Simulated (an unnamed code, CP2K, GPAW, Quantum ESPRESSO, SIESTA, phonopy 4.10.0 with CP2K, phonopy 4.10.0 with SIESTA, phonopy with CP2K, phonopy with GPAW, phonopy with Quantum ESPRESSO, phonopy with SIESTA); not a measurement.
# SnO2 (P-6m2): zone-centre modes from displaced atoms, part 2 of 2

Is this structure of SnO2 (P-6m2) stable at the zone centre, and do the programs agree?

Quantum ESPRESSO 7.5; DFT LDA, plane waves, GBRV ultrasoft pseudopotentials (first level; the others are named where they enter).

So far, highest optical zone-centre mode (no LO-TO term) (cm⁻¹): step 5 (force constants by phonopy, Quantum ESPRESSO LDA (own cell)) 646; step 8 (force constants by phonopy, GPAW LDA (own cell)) 650; step 12 (from forces to phonons, CP2K LDA DZVP-MOLOPT-SR-GTH (own cell)) 644.

### 13. Side by side: Quantum ESPRESSO LDA GBRV ultrasoft 45 (own cell) and CP2K LDA DZVP-MOLOPT-SR-GTH 1200 (own cell)

Modes are paired by rank here, not by symmetry.

Worked out from the results:

* root-mean-square difference: 107.8 cm⁻¹
* largest difference: 185.2 cm⁻¹

Mode numbers are those of the first run; the acoustic modes at Γ are left out. Frequencies side by side, by row:

| q (reciprocal lattice) | mode | Quantum ESPRESSO LDA GBRV ultrasoft 45 (own cell) (cm⁻¹) | CP2K LDA DZVP-MOLOPT-SR-GTH 1200 (own cell) (cm⁻¹) |
| --- | --- | --- | --- |
| 0 0 0 | 4 | 78.58 | -106.6 |
| 0 0 0 | 5 | 78.58 | -106.6 |
| 0 0 0 | 6 | 358.4 | 337.4 |
| 0 0 0 | 7 | 358.4 | 337.4 |
| 0 0 0 | 8 | 537.6 | 522.1 |
| 0 0 0 | 9 | 646.5 | 643.6 |

The largest difference on the solved modes is 185.2 cm⁻¹, 29 % of the first level's highest frequency, between 79 and 107i cm⁻¹ as paired by rank.

### 14. Relaxing the cell, SIESTA LDA TZP

A level has its own equilibrium cell, which is sought here; levels that aren't relaxed below take the first one's cell. Strictly confined atomic orbitals (TZP) keep the basis small; forces then carry an error of the basis and a ripple from the real-space grid.

This step: DFT LDA, numerical atomic orbitals (TZP), PseudoDojo norm-conserving pseudopotentials converted to PSML (SIESTA 5.4.2).

relax.py reads:

```python
import os
import numpy as np
from ase.io import read, write
from ase.units import Rydberg
from ase.calculators.siesta import Siesta
from ase.calculators.siesta.parameters import Species
from ase.constraints import FixSymmetry
from ase.optimize import BFGS
from ase.filters import FrechetCellFilter

def calculator(label):
    return Siesta(label='siesta', directory=label, command='mpirun -n 2 siesta < PREFIX.fdf > PREFIX.out', xc='PW92', basis_set='TZP',
                  energy_shift=0.02 * Rydberg, mesh_cutoff=800 * Rydberg, spin='non-polarized', pseudo_path=os.path.abspath('pseudo'), symlink_pseudos=True,
                  species=[Species(symbol=e, basis_set='TZP', pseudopotential=e + '.psml') for e in ['Sn', 'O']],
                  fdf_arguments={'kgrid.MonkhorstPack': ['15 0 0 0.0', '0 15 0 0.0', '0 0 1 0.0'], 'SCF.DM.Tolerance': 1e-6, 'MaxSCFIterations': 200, 'SCF.MustConverge': True,
                                 'ElectronicTemperature': '0.1 eV', 'SCF.Mixer.Weight': 0.2, 'SCF.Mixer.History': 8, 'Diag.ParallelOverK': True,
                                 'Grid.CellSampling': ['0.5 0.5 0.0', '0.5 0.0 0.5', '0.0 0.5 0.5']})

atoms = read('POSCAR')
atoms.set_constraint(FixSymmetry(atoms, symprec=1e-3))
atoms.calc = calculator('relax')
opt = BFGS(FrechetCellFilter(atoms, mask=[1, 1, 0, 0, 0, 1]), trajectory='relax.traj')
if not opt.run(fmax=0.002, steps=80):
    raise RuntimeError('relaxation not converged')
print('cell', atoms.cell.cellpar().round(4), 'volume per atom', round(atoms.get_volume() / len(atoms), 4))
```

POSCAR reads:

```
Sn O 
 1.0000000000000000
     3.0424441114349521    0.0000000000000000    0.0000000000000000
    -1.5212220807174761    2.6348338756632854    0.0000000000000000
     0.0000000000000000    0.0000000000000000   20.0000000000000000
 Sn  O  
   1   2
Direct
  0.3333333333333335  0.6666666666666667  0.5000000000000000
  0.6666666666666667  0.3333333333333334  0.5605088000000000
  0.6666666666666667  0.3333333333333334  0.4394912000000001
```

Run with:

```
python relax.py
```

Step by step:

| step | energy less that of the first step (eV) | largest force (eV/Å) | volume (Å³) |
| --- | --- | --- | --- |
| 1 | 0.0000 | 0.1618 | 160.33 |
| 2 | -0.0009 | 0.0968 | 160.17 |
| 3 | -0.0015 | 0.0149 | 159.85 |
| 4 | -0.0015 | 0.0124 | 159.81 |
| 5 | -0.0015 | 0.0039 | 159.68 |
| 6 | -0.0015 | 0.0004 | 159.67 |

| cell as run | before | after | change |
| --- | --- | --- | --- |
| a (Å) | 3.042 | 3.036 | -0.2 % |
| b (Å) | 3.042 | 3.036 | -0.2 % |

The relaxed structure:

```xyz
3
Lattice="3.0362 0.0000 0.0000 -1.5181 2.6294 0.0000 0.0000 0.0000 20.0000" Properties=species:S:1:pos:R:3
Sn    0.0000    1.7530   10.0000
O     1.5181    0.8765   11.2048
O     1.5181    0.8765    8.7952
```

Numbers from this step:

| Property | Result |
| --- | --- |
| area per atom | 2.661 Å² |

The free energy falls by 0.5 meV an atom, and the optimiser's largest gradient, the cell's included, ends at 3.6e-4 eV/Å.

### 15. Displaced cells, SIESTA LDA TZP (own cell)

forces.py reads:

```python
import os
import numpy as np
from ase.io import read, write
from ase.units import Rydberg
from ase.calculators.siesta import Siesta
from ase.calculators.siesta.parameters import Species
from glob import glob

def calculator(label):
    return Siesta(label='siesta', directory=label, command='mpirun -n 2 siesta < PREFIX.fdf > PREFIX.out', xc='PW92', basis_set='TZP',
                  energy_shift=0.02 * Rydberg, mesh_cutoff=800 * Rydberg, spin='non-polarized', pseudo_path=os.path.abspath('pseudo'), symlink_pseudos=True,
                  species=[Species(symbol=e, basis_set='TZP', pseudopotential=e + '.psml') for e in ['Sn', 'O']],
                  fdf_arguments={'kgrid.MonkhorstPack': ['15 0 0 0.0', '0 15 0 0.0', '0 0 1 0.0'], 'SCF.DM.Tolerance': 1e-6, 'MaxSCFIterations': 200, 'SCF.MustConverge': True,
                                 'ElectronicTemperature': '0.1 eV', 'SCF.Mixer.Weight': 0.2, 'SCF.Mixer.History': 8, 'Diag.ParallelOverK': True,
                                 'Grid.CellSampling': ['0.5 0.5 0.0', '0.5 0.0 0.5', '0.0 0.5 0.5']})

forces = []
for name in sorted(glob('POSCAR-*')):
    atoms = read(name, format='vasp')
    atoms.calc = calculator(name.replace('POSCAR', 'disp'))
    forces.append(atoms.get_forces())
    print(name, 'energy', round(atoms.get_potential_energy(), 6), 'eV  largest force', round(float(abs(forces[-1]).max()), 5), 'eV/A', flush=True)
np.save('forces.npy', np.array(forces))
```

POSCAR reads:

```
Sn O 
 1.0000000000000000
     3.0362146144677014    0.0000000000000000    0.0000000000000000
    -1.5181073072338502    2.6294389874706048    0.0000000000000000
     0.0000000000000000    0.0000000000000000   20.0000000000000000
 Sn  O  
   1   2
Direct
  0.3333333333333334  0.6666666666666667  0.5000000000000000
  0.6666666666666667  0.3333333333333334  0.5602376000000000
  0.6666666666666667  0.3333333333333334  0.4397624000000001
```

displace.py reads:

```python
import phonopy
from phonopy.interface.calculator import read_crystal_structure, write_supercells_with_displacements

cell, info = read_crystal_structure('POSCAR', interface_mode='vasp')
ph = phonopy.Phonopy(cell, supercell_matrix=[1, 1, 1], primitive_matrix='P')
ph.generate_displacements(distance=0.02)
write_supercells_with_displacements('vasp', ph.supercell, ph.supercells_with_displacements)
ph.save('phonopy_disp.yaml')
print(len(ph.supercells_with_displacements), 'displaced supercells of', len(ph.supercell), 'atoms')
```

Run with:

```
python displace.py
python forces.py
```

Worked out from the results:

- net force left over, by displaced cell: 2.70e-4, 5.50e-4, 0.00603 eV/Å

The largest force components lie between 0.39 and 0.57 eV/Å.

### 16. Force constants by phonopy, SIESTA LDA TZP (own cell)

phonons.py reads:

```python
import numpy as np
import phonopy

ph = phonopy.load('phonopy_disp.yaml', produce_fc=False, is_nac=False)
f = np.load('forces.npy')
ph.forces = f - f.mean(axis=1, keepdims=True)
ph.produce_force_constants()
ph.symmetrize_force_constants()
ph.run_qpoints([[0, 0, 0]])
print('THz', np.round(ph.qpoints.frequencies[0], 3))
ph.set_irreps([0, 0, 0], degeneracy_tolerance=0.05)
ph.show_irreps()
```

Run with:

```
python phonons.py
```

Numbers from this step:

```
highest optical zone-centre mode (no LO-TO term) : 666.7 cm⁻¹
lowest optical zone-centre mode                  : 86.27 cm⁻¹
```

No LO-TO term; unit eigenvectors of the mass-weighted matrix. The modes at Γ (shares of kinetic energy by element, %):

| mode | frequency (cm⁻¹) | Sn % | O % |
| --- | --- | --- | --- |
| 1 | 0.0 | 79 | 21 |
| 2 | 0.0 | 79 | 21 |
| 3 | 0.0 | 79 | 21 |
| 4 | 86.3 | 0 | 100 |
| 5 | 86.3 | 0 | 100 |
| 6 | 375.4 | 21 | 79 |
| 7 | 375.4 | 21 | 79 |
| 8 | 555.5 | 21 | 79 |
| 9 | 666.7 | 0 | 100 |

The highest optical mode goes from 646 cm⁻¹ in the first level to 667 cm⁻¹, in a cell 0.4 % smaller, which alone would push it that way.

### 17. Side by side: Quantum ESPRESSO LDA GBRV ultrasoft 45 (own cell) and SIESTA LDA TZP (own cell)

Worked out from the results:

| Quantity | Value |
| --- | --- |
| root-mean-square difference | 15.45 cm⁻¹ |
| largest difference | 20.27 cm⁻¹ |

Mode numbers are those of the first run; the acoustic modes at Γ are left out. Frequencies side by side, by row:

| q (reciprocal lattice) | mode | Quantum ESPRESSO LDA GBRV ultrasoft 45 (own cell) (cm⁻¹) | SIESTA LDA TZP (own cell) (cm⁻¹) |
| --- | --- | --- | --- |
| 0 0 0 | 4 | 78.58 | 86.27 |
| 0 0 0 | 5 | 78.58 | 86.27 |
| 0 0 0 | 6 | 358.4 | 375.4 |
| 0 0 0 | 7 | 358.4 | 375.4 |
| 0 0 0 | 8 | 537.6 | 555.5 |
| 0 0 0 | 9 | 646.5 | 666.7 |

The largest difference on the solved modes is 20.3 cm⁻¹, 3.1 % of the first level's highest frequency, between 646 and 667 cm⁻¹ as paired by rank.

### 18. All levels side by side

Results are set side by side.

Optical modes at the zone centre, no LO-TO term. Levels:

| level | volume (Å³/atom) | highest (cm⁻¹) | median (cm⁻¹) | lowest optical (cm⁻¹) | imaginary modes |
| --- | --- | --- | --- | --- | --- |
| Quantum ESPRESSO LDA GBRV ultrasoft 45 (own cell) | 53.44 | 646.5 | 358.4 | 78.6 | 0 |
| GPAW LDA 650 (own cell) | 53.02 | 649.8 | 355.8 | 55 | 0 |
| CP2K LDA DZVP-MOLOPT-SR-GTH 1200 (own cell) | 53.68 | 643.6 | 337.4 | -106.6 | 2 |
| SIESTA LDA TZP (own cell) | 53.22 | 666.7 | 375.4 | 86.3 | 0 |

The highest mode spans 643.6 to 666.7 cm⁻¹ over the rows.

### 19. Summary of results

* space group after relaxation: P-6m2
* highest and lowest optical mode, Quantum ESPRESSO LDA GBRV ultrasoft 45 (own cell): 646 and 79 cm⁻¹
* highest and lowest optical mode, GPAW LDA 650 (own cell): 650 and 55 cm⁻¹
* highest and lowest optical mode, CP2K LDA DZVP-MOLOPT-SR-GTH 1200 (own cell): 644 and -107 cm⁻¹
* highest and lowest optical mode, SIESTA LDA TZP (own cell): 667 and 86 cm⁻¹
* highest optical zone-centre mode (no LO-TO term) (first level): 646.5 cm⁻¹

In words: With Quantum ESPRESSO LDA the optical modes of SnO2 at the zone centre run from 79 to 646 cm⁻¹, so it is stable at Γ. Each in its own relaxed cell, GPAW LDA 650 misses Quantum ESPRESSO LDA GBRV ultrasoft 45 by 2.1 %, and CP2K LDA DZVP-MOLOPT-SR-GTH 1200, the farthest, misses it by 17 % of its highest frequency (root mean square). Of the further levels GPAW LDA 650 (own cell) and SIESTA LDA TZP (own cell) stand closest, 3.6 % apart by the same measure. Imaginary modes count as negative numbers here; near zero a small change of the force constants moves a frequency far, so these shares overstate differences in soft modes and another measure could rank the levels otherwise. Where modes are paired by rank, a crossing of modes can hide larger changes than these shares show. Only CP2K LDA DZVP-MOLOPT-SR-GTH 1200 (own cell) has imaginary modes at the zone centre. These are harmonic frequencies at zero temperature: anharmonic shifts and linewidths and thermal expansion are left out. The sheet is repeated along c with vacuum between and no cut of the Coulomb interaction. The functional closes or nearly closes the gap here, so the crystal was run with smearing as for a metal, whatever it is in nature. The unnamed code's run uses PAW files made for PBE under another functional. The sheet was typed on a prototype. The electrons are smeared by 0.0999611 and 0.1 eV in the forces, which acts like an electron temperature; in a metal or semimetal, modes can move by several per cent with it and with the k mesh.

[Host names and launcher messages were left out of these logs when they were recorded.]

[Logs are printed without paths, hosts, clocks, repeated set-up lines and the standing remarks that a program may print on its own settings, such as how far it seeks lower states.]

[Hosts, paths, dates, database ids (printed as entryN), source tags and the programs' standing remarks are cut or masked in the printed files.]
